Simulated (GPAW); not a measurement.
Two runs on MoSeS (multilayer of trigonal-prismatic sheets).

The cell holds 9 atoms: 3 Mo, 3 S and 3 Se. Cell: a = 3.178 Å, b = 3.178 Å, c = 26.800 Å, α = 90.0°, β = 90.0°, γ = 120.0°. Vacuum lies along c.

```xyz
9
Lattice="3.1783 0.0000 0.0000 -1.5892 2.7525 0.0000 0.0000 0.0000 26.8000" Properties=species:S:1:pos:R:3
Mo    0.0000    1.8350    7.1740
S     1.5892    0.9175    8.6935
Se    1.5892    0.9175    5.4842
Mo    1.5892    0.9175   13.4578
S     0.0000    1.8350   14.9776
Se    0.0000    1.8350   11.7647
Mo    0.0000    1.8350   19.7420
S     1.5892    0.9175   21.2577
Se    1.5892    0.9175   18.0484
```

The structure was relaxed with LDA. The runs that relaxed it are not among those shown.

The first (GPAW, one-shot HSE06 on LDA, PAW, 6×6×1 mesh, static) moved the gap on the mesh from 0.57 eV to 1.15 eV.

Question: What gap does the second give (GPAW, one-shot Hartree-Fock on LDA, PAW, 6×6×1 mesh, static)?

5.29 eV, that is +4.14 eV from the first. Without screening, exchange opens the gap far too much.

Wall times in the study that this comes from, which may hold more runs than are used here (GPAW, MoSeS, 9 atoms, cutoff 450 eV), all on 12 MPI ranks of Arm Neoverse V2, shared host:

| run | level | k-mesh | wall time |
| --- | --- | --- | --- |
| SCF | LDA | 12×12×1 | 35 s |
| hybrid levels | HSE06 on LDA | 6×6×1 | 4.2 s |
| hybrid levels | Hartree-Fock on LDA | 6×6×1 | 4.3 s |

Each time is that of one step. Some steps read the files of earlier runs, which need not all be listed here.

[Paths, hosts, dates, memory and timing lines, banners, echoed tables and standing remarks are left out of the program output.]

[Logs are printed without paths, hosts, clocks, repeated set-up lines and the standing remarks that a program may print on its own settings, such as how far it seeks lower states.]

[Runs of the session that timed out or met a known fault of the program may be left out.]

[Hosts, paths, dates, database ids (printed as entryN), source tags and the programs' standing remarks are cut or masked in the printed files.]
